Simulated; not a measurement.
# NbSi2: valence-band photoemission, part 2 of 3

Wanted: projected DOS of NbSi2, weighted into photoemission and X-ray emission spectra, at several levels of theory.

DFT, PBE, plane-wave PAW, default files, scalar-relativistic (the session's first sound run).

So far, pressure (GPa): step 2 (self-consistent run, DOS and bands) 0.224.

**3. With spin–orbit coupling**

This step: DFT, PBE, plane-wave PAW, default files, with spin-orbit coupling.

Spin–orbit coupling splits and shifts levels of heavy atoms, so the bands are solved again with spinors.

input.yaml

```yaml
crystal:
  lattice:
    - [4.819, 0.0, 0.0]
    - [-2.4095, 4.1733764208, 0.0]
    - [0.0, 0.0, 6.592]
  atoms:
    - { symbol: Nb, position: [0.0, 0.5, 0.1666666667] }
    - { symbol: Nb, position: [0.5, 0.5, 0.8333333333] }
    - { symbol: Nb, position: [0.5, 0.0, 0.5] }
    - { symbol: Si, position: [0.3198, 0.1599, 0.1666666667] }
    - { symbol: Si, position: [0.1599, 0.8401, 0.8333333333] }
    - { symbol: Si, position: [0.8401, 0.6802, 0.5] }
    - { symbol: Si, position: [0.6802, 0.8401, 0.1666666667] }
    - { symbol: Si, position: [0.8401, 0.1599, 0.8333333333] }
    - { symbol: Si, position: [0.1599, 0.3198, 0.5] }
kpoints:
  mp_grid: { grid: [12, 12, 6] }
  band_path:
    path:
      - [[0.0, 0.0, 0.0], [0.5, 0.0, 0.0], [0.333333, 0.333333, 0.0], [0.0, 0.0, 0.0], [0.0, 0.0, 0.5], [0.5, 0.0, 0.5], [0.333333, 0.333333, 0.5], [0.0, 0.0, 0.5]]
      - [[0.5, 0.0, 0.5], [0.5, 0.0, 0.0]]
      - [[0.333333, 0.333333, 0.5], [0.333333, 0.333333, 0.0]]
    npoints: 10
scf:
  occupations: { method: fermi_dirac, width: 0.05 }
  n_extra_bands: 44
hamiltonian:
  xc: pbe
  pseudopotentials: { kind: paw_fr }
output:
  forces: true
  stress: true
  dos:
    projected: true
    de: 0.05
    e_range: [-30, 12]
    nscf_kmesh: { grid: [12, 12, 8] }
    method: { smearing: { sigma: 0.08, scheme: gaussian } }
  fatbands: true
magnetization:
  noncollinear: true
  spin_orbit: true
```

Command:

```console
> dft run input.yaml --threads 2 --pin off --max-ram 4096MiB --backend cpu --events-out ev --progress --plain --runs-dir out
```

Numbers of over 12 decimals in the logs are rounded to 6 here.

The program printed:

```text
scf.n_extra_bands = 44 over 63 filled bands (N_el = 63.0): the run solves 107 bands
Engine: dft, aarch64-unknown-linux-gnu
Pseudopotentials: kind: paw_fr
Pseudopotential: Nb, paw_fr, valence charge 13, recommended cutoff 420 eV (normal), Nb.paw#standard-fr
Pseudopotential: Si, paw_fr, valence charge 4, recommended cutoff 420 eV (normal), Si.paw#standard-fr
Functional definition: PBE
  parameter kappa = 0.804
  parameter beta = 0.066725
  exchange = pbe_x(kappa = kappa, mu = beta*pi^2/3)
  correlation = pbe_c(beta = beta)
non-collinear run that drives no moment, with spin-orbit: no starting moment large enough to seed its density (crystal.atoms[].spin), no starting occupations that ask for one, no magnetisation constraint and no magnetic field, so the semilocal B_xc is pinned to zero
Crystal: 9 atoms, lattice volume = 132.575 Å³
Basis set: ecut = 420 eV, 2555 PW (Γ), exchange–correlation on 72×72×90 points (8 copies of the dense FFT grid, shifted against one another)
Bands: 107, of which v1, the nominal top of the filled ones, is band 63 counted from 1 (62 counted from 0)
Symmetry: 12 space group operations + 12 with time reversal
Magnetic group: BNS 180.168 (UNI 1398), of the structure as read, at distance tolerance 5.1e-5 Å
k-points: 76 of 864 (time reversal used)
Projection manifold: j_resolved (fully-relativistic pseudo-atomic orbitals)
Non-local potential: Nb, projectors of the file, l = 0: 3, l = 1: 4, l = 2: 4, l = 3: 2
Non-local potential: Si, projectors of the file, l = 0: 2, l = 1: 4, l = 2: 4
PAW form: soft (Blöchl's): semilocal exchange-correlation on the pseudo side does not see the compensation charge
PAW one-centre angular grid: Nb, 590 points (default); XC on 64 Gauss nodes
PAW one-centre angular grid: Si, 110 points (default); XC on 64 Gauss nodes
Initial density: superposition of atomic densities (chi_scale 0.1, normalization cell, long waves kept (reshape's long-wave potential 0.00 eV rms))
Initial wavefunctions: pseudopotential atomic-orbital guess
Functional: x = pbe(κ = 0.804, μ = 0.219515), c = pbe(β = 0.066725)
SCF iter   1: F=—  HF=-17481.427507 eV  |F-HF|=—  |Δ(HF+E_count)|=         —  Δρ=5.87e-2  dr2=6.29e0  dr2_m=0.00e0 (ungated)  ethr=3.10e-3  |M|=0.00e0 ∫|m|=0.00e0 μB  |m|>n=0.0e0 m-floor=0.0e0 τ_xc=0.0e0  β_m=0.30  ⟨swp⟩=5.0  Hψ=36481  notcnv=0  defer=1019
preconditioner: auto → Kerker (q_TF=auto, 2.410 Å⁻¹)  [metal: Δε(μ)=0.031 eV  Ē_g=9.247 eV  σ=0.050 eV  W_gap=0.15  n_scr=22 (ndim 8)  ℏωp=20.1 eV  f_vac=0.000  D(μ)=3.27/eV (n_scr^D=22)]
spin=Noncollinear: Kerker preconditioning applied to the charge; magnetization (m_x, m_y, m_z) channels mix plain (no charge-response kernel on spin).
SCF iter   2: F=—  HF=-17480.378332 eV  |F-HF|=—  |Δ(HF+E_count)|=    1.05e0  Δρ=3.95e-2  dr2=2.38e0  dr2_m=0.00e0 (ungated)  ethr=3.10e-3  |M|=0.00e0 ∫|m|=0.00e0 μB  |m|>n=0.0e0 m-floor=0.0e0 τ_xc=0.0e0  β_m=0.55  ⟨swp⟩=2.1  Hψ=10311  notcnv=0  defer=2582
SCF iter   3: F=—  HF=-17479.786583 eV  |F-HF|=—  |Δ(HF+E_count)|=   5.92e-1  Δρ=1.11e-2  dr2=1.58e-1  dr2_m=0.00e0 (ungated)  ethr=3.10e-3  |M|=0.00e0 ∫|m|=0.00e0 μB  |m|>n=0.0e0 m-floor=0.0e0 τ_xc=0.0e0  β_m=0.77  ⟨swp⟩=3.0  Hψ=10936  notcnv=0  defer=2586
SCF iter   4: F=—  HF=-17479.756195 eV  |F-HF|=—  |Δ(HF+E_count)|=   3.04e-2  Δρ=2.44e-3  dr2=1.15e-2  dr2_m=0.00e0 (ungated)  ethr=2.50e-4  |M|=0.00e0 ∫|m|=0.00e0 μB  |m|>n=0.0e0 m-floor=0.0e0 τ_xc=0.0e0  β_m=0.89  ⟨swp⟩=3.0  Hψ=12496  notcnv=0  defer=2624
SCF iter   5: F=—  HF=-17479.753336 eV  |F-HF|=—  |Δ(HF+E_count)|=   2.86e-3  Δρ=1.97e-4  dr2=4.25e-5  dr2_m=0.00e0 (ungated)  ethr=1.83e-5  |M|=0.00e0 ∫|m|=0.00e0 μB  |m|>n=0.0e0 m-floor=0.0e0 τ_xc=0.0e0  β_m=0.94  ⟨swp⟩=2.8  Hψ=10512  notcnv=0  defer=2624
SCF iter   6: F=—  HF=-17479.753254 eV  |F-HF|=—  |Δ(HF+E_count)|=   8.17e-5  Δρ=3.91e-5  dr2=2.09e-6  dr2_m=0.00e0 (ungated)  ethr=6.75e-8  |M|=0.00e0 ∫|m|=0.00e0 μB  |m|>n=0.0e0 m-floor=0.0e0 τ_xc=0.0e0  β_m=0.97  ⟨swp⟩=2.6  Hψ=10439  notcnv=0  defer=2624
SCF iter   7: F=-17479.753254 eV  HF=-17479.753254 eV  |F-HF|=3.83e-8  |Δ(HF+E_count)|=   1.82e-8  Δρ=6.88e-6  dr2=7.58e-8  dr2_m=0.00e0 (ungated)  ethr=1.59e-10  |M|=0.00e0 ∫|m|=0.00e0 μB  |m|>n=0.0e0 m-floor=0.0e0 τ_xc=0.0e0  ⟨swp⟩=9.7  Hψ=46488  notcnv=0
SCF 1 converged in 7 iterations: F = -17479.753254 eV  dr2 = 7.58e-8
[...]
NSCF: frozen V_eff on 93 k-points
NSCF: frozen V_eff on 95 k-points
```

It took 12 min on 2 threads of Arm Neoverse V2, shared host; peak memory 2.1 GiB.

The run was cut off at the time limit after its SCF cycle had converged; no result of it is taken.

**4. With r²SCAN**

This step: DFT, r2SCAN, plane-wave PAW, default files, scalar-relativistic.

The run is repeated with r²SCAN on the same cell, to see how much the levels hang on the functional.

input.yaml, as its differences from that of step 3:

```diff
@@ -25,6 +25,6 @@
   occupations: { method: fermi_dirac, width: 0.05 }
-  n_extra_bands: 44
+  n_extra_bands: 22
 hamiltonian:
-  xc: pbe
-  pseudopotentials: { kind: paw_fr }
+  xc: r2scan
+  pseudopotentials: { kind: paw }
 output:
@@ -37,6 +37,2 @@
     nscf_kmesh: { grid: [12, 12, 8] }
-    method: { smearing: { sigma: 0.08, scheme: gaussian } }
   fatbands: true
-magnetization:
-  noncollinear: true
-  spin_orbit: true
```

The program printed:

```text
[...]
Crystal: 9 atoms, lattice volume = 132.575 Å³
Basis set: ecut = 500 eV, 3355 PW (Γ), exchange–correlation on 144×144×200 points (64 copies of the dense FFT grid, shifted against one another)
Bands: 54, of which v1, the nominal top of the filled ones, is band 32 counted from 1 (31 counted from 0)
Symmetry: 12 space group operations
[...]
k-points: 76 of 864 (time reversal used)
[...]
SCF iter   1: F=—  HF=-17529.991109 eV  |F-HF|=—  |Δ(HF+E_count)|=         —  Δρ=7.52e-3  dr2=4.57e-2  dr2_τ=8.16e-2  ethr=1.77e-3  ⟨swp⟩=5.6  Hψ=17849  notcnv=0  defer=331
[...]
SCF iter   7: F=-17530.094629 eV  HF=-17530.094629 eV  |F-HF|=2.40e-9  |Δ(HF+E_count)|=   1.29e-7  Δρ=2.39e-6  dr2=8.89e-9  dr2_τ=1.13e-9  ethr=1.59e-10  ⟨swp⟩=10.8  Hψ=19917  notcnv=0
SCF 1 converged in 7 iterations: F = -17530.094629 eV  dr2 = 8.89e-9
[...]
NSCF: frozen V_eff on 93 k-points
[...]
SCF converged after 7 iterations
Free energy (F): -17530.094629 eV
[...]
Internal energy: -17530.066202 eV  (E = F + TS)
E sigma→0 (E₀):  -17530.080415 eV
Entropy (-TS):   -0.028427 eV (-3.159 meV/atom)
Fermi energy:    14.379958 eV
[...]
--- Forces (eV/Å), atoms counted from 1 ---
  atom   1  Nb     0.00000000     0.00000000     0.00000000
  atom   2  Nb    -0.00000000    -0.00000000    -0.00000000
  atom   3  Nb     0.00000000     0.00000000    -0.00000000
  atom   4  Si    -0.13838757    -0.07989810     0.00000000
  atom   5  Si    -0.13838757     0.07989810    -0.00000000
  atom   6  Si     0.00000000     0.15979620     0.00000000
  atom   7  Si     0.13838757     0.07989810     0.00000000
  atom   8  Si     0.13838757    -0.07989810     0.00000000
  atom   9  Si     0.00000000    -0.15979620     0.00000000
  max |Σ_I F_I| component: 2.78e-17 eV/Å
--- Stress (GPa, compression-positive) ---
       -2.360978       0.000000       0.000000
        0.000000      -2.360978       0.000000
        0.000000       0.000000      -1.353378
  P = ⅓ Tr σ = -2.0251 GPa (-20.251 kbar)
--- Band table (eV; the first three rows and the last of 76) ---
  k-point 0: bands = [... 28 lower, 12.0697, 12.2698, 12.2698, 13.1126, 15.2465, 17.6914, 17.8845, 17.8845, ... 18 higher]
  k-point 1: bands = [... 28 lower, 12.3161, 12.3782, 12.8416, 13.0582, 15.5100, 17.5601, 17.7835, 17.8771, ... 18 higher]
  k-point 2: bands = [... 28 lower, 12.5311, 12.5578, 12.9327, 14.2190, 15.8538, 17.2751, 17.7268, 17.8387, ... 18 higher]
  k-point 75: bands = [... 28 lower, 13.5758, 13.5758, 14.2258, 14.2258, 15.2812, 16.4845, 16.6254, 16.6254, ... 18 higher]
```

Run time: 2.6 min. Hardware: 2 threads; peak memory 0.93 GiB.

This step gave:

| Item | Value |
| --- | --- |
| free energy | -17530.0946 eV |
| energy at zero smearing | -17530.0804 eV |
| smearing term TS | 0.02843 eV |
| Fermi energy | 14.38 eV |
| pressure | -2.025 GPa |
| share of occupied states in no projected shell | 0.0148 of the occupied states in the window |
| DOS at the Fermi level | 3.491 states/eV/cell |

Electronic bands along the path, in eV, zero at the Fermi level; # counts the bands kept:

```tsv
point	#17	#18	#19	#20	#21	#22	#23	#24
Γ	-2.30	-2.10	-2.10	-1.26	0.88	3.32	3.51	3.51
halfway	-1.77	-1.70	-1.36	-1.34	0.41	1.93	2.18	2.56
M	-1.08	-0.71	-0.10	-0.01	0.81	1.25	1.62	2.15
halfway	-1.33	-1.08	0.05	0.18	0.65	1.58	1.99	2.19
K	-1.63	-1.63	0.36	0.36	0.45	2.18	2.18	2.27
halfway	-1.77	-1.39	-1.22	-0.90	0.30	1.50	2.45	2.54
Γ	-2.30	-2.10	-2.10	-1.26	0.88	3.32	3.51	3.51
halfway	-1.95	-1.91	-1.37	-0.85	1.35	3.02	3.33	3.53
A	-1.74	-1.61	-1.61	1.06	1.06	2.95	2.95	3.38
halfway	-1.97	-1.78	-1.75	0.43	0.87	1.68	1.98	2.24
L	-1.90	-1.72	-0.66	-0.30	1.50	1.90	2.44	2.54
halfway	-1.44	-0.61	-0.45	-0.36	1.27	1.95	2.26	2.44
H	-0.80	-0.80	-0.15	-0.15	0.91	2.11	2.25	2.25
halfway	-1.96	-1.72	-1.56	0.23	1.19	1.65	1.79	2.11
A	-1.74	-1.61	-1.61	1.06	1.06	2.95	2.95	3.38
jump to L	-1.90	-1.72	-0.66	-0.30	1.50	1.90	2.44	2.54
halfway	-1.15	-0.93	-0.75	-0.18	1.15	1.65	1.92	2.15
M	-1.08	-0.71	-0.10	-0.01	0.81	1.25	1.62	2.15
jump to H	-0.80	-0.80	-0.15	-0.15	0.91	2.11	2.25	2.25
halfway	-1.25	-1.23	0.13	0.20	0.75	1.86	2.22	2.57
K	-1.63	-1.63	0.36	0.36	0.45	2.18	2.18	2.27
```

Of the projections kept (Nb s, Nb d, Si s, Si p, not projected), the largest for each band there; the rest of the weight can lie on other orbitals:

```tsv
point	#17	#18	#19	#20	#21	#22	#23	#24
Γ	Si p 0.49	Nb d 0.70	Nb d 0.70	Si p 0.69	Nb d 0.85	Nb d 0.67	Nb d 0.51	Nb d 0.51
M	Nb d 0.79	Nb d 0.78	Nb d 0.86	Nb d 0.53	Nb d 0.81	Si p 0.48	Si p 0.50	Si p 0.43
K	Nb d 0.59	Nb d 0.59	Nb d 0.74	Nb d 0.74	Nb d 0.88	Nb d 0.50	Nb d 0.50	Nb d 0.83
Γ	Si p 0.49	Nb d 0.70	Nb d 0.70	Si p 0.69	Nb d 0.85	Nb d 0.67	Nb d 0.51	Nb d 0.51
A	Si p 0.85	Si p 0.69	Si p 0.69	Nb d 0.82	Nb d 0.82	Si p 0.49	Si p 0.49	Nb d 0.75
L	Nb d 0.64	Si p 0.48	Nb d 0.72	Nb d 0.69	Nb d 0.69	Nb d 0.73	Nb d 0.58	Nb d 0.55
```

This run's widths, added to any smearing of the DOS itself: Gaussian 0.35 eV, Lorentzian 0.1 eV plus 0.05 an eV of depth. Table of intensity by binding energy, zero at the Fermi level; values in % of the maximum within 13 eV:

```tsv
binding energy (eV)	21.2 eV	60 eV	1486.7 eV	5414.7 eV	8047.8 eV
-1	1.04	1.10	1.16	1.45	1.65
0	22.4	17.7	21.4	20.9	20.4
1	39.5	33.7	38.8	39.6	39.8
2	95.7	95.0	95.5	95.0	94.4
3	44.0	53.7	50.6	64.1	73.4
4	22.5	33.9	29.6	44.9	56.2
5	17.2	31.3	25.1	41.0	52.6
6	10.8	21.2	18.2	34.3	45.5
7	11.2	25.1	27.8	65.7	90.2
8	9.66	22.2	24.8	59.1	81.1
9	9.53	23.6	25.9	62.9	86.8
10	6.21	20.1	22.2	58.5	82.0
11	2.52	14.2	16.2	46.6	66.9
12	-	10.7	13.0	41.7	61.8
13	-	4.51	5.95	20.5	31.2
14	-	1.25	1.54	4.85	7.22
```

Spectra as before, but with a recipe of its own (widths, and in some runs the light), which changes peak heights and what is resolved: Gaussian 0.35 eV, Lorentzian 0.1 eV plus 0.05 times the binding energy, linear light, analyser at 30°, Fermi edge at 20 K; some photon energies differ too.

Side by side:

```tsv
quantity	this run	base run	difference
DOS at the Fermi level (states/eV/cell)	3.4915	3.7698	-0.278
```

**5. With RPBE**

This step: DFT, RPBE, plane-wave PAW, default files, scalar-relativistic.

The run is repeated with RPBE on the same cell, to see how much the levels hang on the functional.

input.yaml, as its differences from that of step 4:

```diff
@@ -27,3 +27,3 @@
 hamiltonian:
-  xc: r2scan
+  xc: rpbe
   pseudopotentials: { kind: paw }
```

The program printed:

```text
[...]
Crystal: 9 atoms, lattice volume = 132.575 Å³
Basis set: ecut = 420 eV, 2555 PW (Γ), exchange–correlation on 72×72×90 points (8 copies of the dense FFT grid, shifted against one another)
Bands: 54, of which v1, the nominal top of the filled ones, is band 32 counted from 1 (31 counted from 0)
Symmetry: 12 space group operations
[...]
k-points: 76 of 864 (time reversal used)
[...]
SCF iter   1: F=—  HF=-17515.696482 eV  |F-HF|=—  |Δ(HF+E_count)|=         —  Δρ=4.97e-3  dr2=2.75e-2  ethr=1.77e-3  ⟨swp⟩=5.1  Hψ=17453  notcnv=0  defer=463
[...]
SCF iter   6: F=-17515.696224 eV  HF=-17515.696224 eV  |F-HF|=1.00e-9  |Δ(HF+E_count)|=   7.18e-9  Δρ=1.74e-6  dr2=4.30e-9  ethr=1.49e-10  ⟨swp⟩=8.6  Hψ=19813  notcnv=0
SCF 1 converged in 6 iterations: F = -17515.696224 eV  dr2 = 4.30e-9
[...]
SCF converged after 6 iterations
Free energy (F): -17515.696224 eV
[...]
Internal energy: -17515.665140 eV  (E = F + TS)
E sigma→0 (E₀):  -17515.680682 eV
Entropy (-TS):   -0.031085 eV (-3.454 meV/atom)
Fermi energy:    14.436212 eV
[...]
--- Forces (eV/Å), atoms counted from 1 ---
  atom   1  Nb    -0.00000000    -0.00000000     0.00000000
  atom   2  Nb     0.00000000    -0.00000000     0.00000000
  atom   3  Nb     0.00000000     0.00000000    -0.00000000
  atom   4  Si    -0.07577567    -0.04374910     0.00000000
  atom   5  Si    -0.07577567     0.04374910    -0.00000000
  atom   6  Si     0.00000000     0.08749821     0.00000000
  atom   7  Si     0.07577567     0.04374910     0.00000000
  atom   8  Si     0.07577567    -0.04374910    -0.00000000
  atom   9  Si     0.00000000    -0.08749821    -0.00000000
  max |Σ_I F_I| component: 5.55e-17 eV/Å
--- Stress (GPa, compression-positive) ---
        1.876382      -0.000000       0.000000
       -0.000000       1.876382       0.000000
        0.000000       0.000000       3.925531
  P = ⅓ Tr σ = 2.5594 GPa (25.594 kbar)
--- Band table (eV; the first three rows and the last of 76) ---
  k-point 0: bands = [... 28 lower, 12.2793, 12.4812, 12.4812, 13.3468, 15.2068, 17.5829, 17.6883, 17.7062, ... 18 higher]
  k-point 1: bands = [... 28 lower, 12.5538, 12.6031, 12.9681, 13.2963, 15.4594, 17.4081, 17.6489, 17.7038, ... 18 higher]
  k-point 2: bands = [... 28 lower, 12.7891, 12.7936, 13.1770, 14.2663, 15.7865, 17.1384, 17.5798, 17.6979, ... 18 higher]
  k-point 75: bands = [... 28 lower, 13.6914, 13.6914, 14.2816, 14.2816, 15.2489, 16.4117, 16.5690, 16.5690, ... 18 higher]
```

Run time: 88 s. Hardware: 2 threads; peak memory 0.66 GiB; 2.9 min of CPU time.

Numbers from this step:

* free energy: -17515.6962 eV
* energy at zero smearing: -17515.6807 eV
* smearing term TS: 0.03108 eV
* Fermi energy: 14.44 eV
* pressure: 2.559 GPa
* share of occupied states in no projected shell: 0.0141 of the occupied states in the window
* DOS at the Fermi level: 3.760 states/eV/cell

The electronic bands at the labelled points (eV, zero at the Fermi level; # counts the bands kept):

```tsv
point	#17	#18	#19	#20	#21	#22	#23	#24
Γ	-2.15	-1.95	-1.95	-1.08	0.78	3.15	3.26	3.27
halfway	-1.64	-1.59	-1.26	-1.25	0.34	1.80	2.01	2.42
M	-1.02	-0.69	-0.10	0.03	0.75	1.20	1.53	2.02
halfway	-1.25	-1.03	0.04	0.19	0.61	1.50	1.87	2.06
K	-1.55	-1.55	0.35	0.35	0.43	2.06	2.06	2.11
halfway	-1.62	-1.30	-1.14	-0.85	0.24	1.39	2.31	2.38
Γ	-2.15	-1.95	-1.95	-1.08	0.78	3.15	3.26	3.27
halfway	-1.75	-1.74	-1.19	-0.83	1.23	2.82	3.14	3.30
A	-1.54	-1.43	-1.43	0.97	0.97	2.76	2.76	3.19
halfway	-1.81	-1.65	-1.63	0.39	0.78	1.53	1.84	2.12
L	-1.80	-1.62	-0.62	-0.27	1.40	1.78	2.28	2.36
halfway	-1.34	-0.58	-0.43	-0.33	1.18	1.83	2.13	2.30
H	-0.74	-0.74	-0.15	-0.15	0.82	1.98	2.14	2.14
halfway	-1.83	-1.60	-1.46	0.20	1.09	1.53	1.64	1.99
A	-1.54	-1.43	-1.43	0.97	0.97	2.76	2.76	3.19
jump to L	-1.80	-1.62	-0.62	-0.27	1.40	1.78	2.28	2.36
halfway	-1.08	-0.88	-0.71	-0.15	1.08	1.55	1.81	2.01
M	-1.02	-0.69	-0.10	0.03	0.75	1.20	1.53	2.02
jump to H	-0.74	-0.74	-0.15	-0.15	0.82	1.98	2.14	2.14
halfway	-1.17	-1.15	0.11	0.19	0.68	1.75	2.08	2.43
K	-1.55	-1.55	0.35	0.35	0.43	2.06	2.06	2.11
```

Of the projections kept (Nb s, Nb d, Si s, Si p, not projected), the largest for each band there; the rest of the weight can lie on other orbitals:

```tsv
point	#17	#18	#19	#20	#21	#22	#23	#24
Γ	Si p 0.85	Nb d 0.71	Nb d 0.71	Si p 0.68	Nb d 0.85	Nb d 0.67	Si s 0.46	Nb d 0.51
M	Nb d 0.79	Nb d 0.78	Nb d 0.86	Nb d 0.53	Nb d 0.81	Si p 0.49	Si p 0.50	Si p 0.43
K	Nb d 0.59	Nb d 0.59	Nb d 0.74	Nb d 0.74	Nb d 0.88	Nb d 0.49	Nb d 0.49	Nb d 0.83
Γ	Si p 0.85	Nb d 0.71	Nb d 0.71	Si p 0.68	Nb d 0.85	Nb d 0.67	Si s 0.46	Nb d 0.51
A	Si p 0.87	Si p 0.69	Si p 0.69	Nb d 0.83	Nb d 0.83	Si p 0.49	Si p 0.49	Nb d 0.77
L	Nb d 0.62	Si p 0.48	Nb d 0.72	Nb d 0.69	Nb d 0.69	Nb d 0.73	Nb d 0.59	Nb d 0.54
```

Maxima picked by a test of local sharpness, so broad peaks and shoulders can be missing; peaks within 0.45 eV of a curve's cut are left out. Valence peaks, by row:

```tsv
photon energy (eV)	binding energy (eV)	height (% of the maximum within 13 eV)	main shell	its share (%)
21.2	8.4	8.691	Nb 4d	90.76
21.2	6.6	10.38	Nb 4d	91.77
21.2	4.85	17.01	Nb 4d	92.69
21.2	1.95	100	Nb 4d	97.46
21.2	0.15	37.58	Nb 4d	98.77
60	8.45	21.3	Si 3s	46.96
60	7.3	21.7	Si 3s	46.79
60	6.6	23.03	Si 3s	44.36
60	5.15	32.56	Si 3p	59.63
60	4.85	32.32	Si 3p	59.32
60	4	34.33	Si 3p	55.64
60	1.95	100	Nb 4d	53.77
60	0.15	28.74	Nb 4d	71.26
1487	8.45	21.18	Si 3s	57.65
1487	7.3	22.07	Si 3s	56.15
1487	6.65	23.1	Si 3s	54.27
1487	4.85	24.06	Nb 4d	57.65
1487	1.95	100	Nb 4d	85.74
1487	0.15	35.79	Nb 4d	91.24
9252	9.5	62.21	Si 3s	81.06
9252	8.5	66.44	Si 3s	79.98
9252	7.3	67.22	Si 3s	80.13
9252	6.65	69.57	Si 3s	78.3
9252	5.15	47.69	Si 3s	48.08
9252	2	100	Nb 4d	67.61
9252	0.15	34.66	Nb 4d	74.95
```

Spectra as before, but with a recipe of its own (widths, and in some runs the light), which changes peak heights and what is resolved: Gaussian 0.1 eV, Lorentzian 0.1 eV plus 0.08 times the binding energy, unpolarised light, analyser at 54.7°, Fermi edge at 77 K; some photon energies differ too.

The two runs compared:

```tsv
quantity	this run	base run	difference
DOS at the Fermi level (states/eV/cell)	3.7597	3.7698	-0.0101
```

(Part 2 of 3 ends here.)

[Logs are printed without paths, hosts, clocks, repeated set-up lines and the standing remarks that a program may print on its own settings, such as how far it seeks lower states.]

[Hosts, paths, dates, database ids (printed as entryN), source tags and the programs' standing remarks are cut or masked in the printed files.]

[Maps of the electrostatic potential energy from the program leave out the sawtooth potential of an applied field or a dipole correction, so their vacuum need not be flat; work functions include it.]

[Peak lists hold at most the 14 tallest peaks of each spectrum; further lines can be left out.]
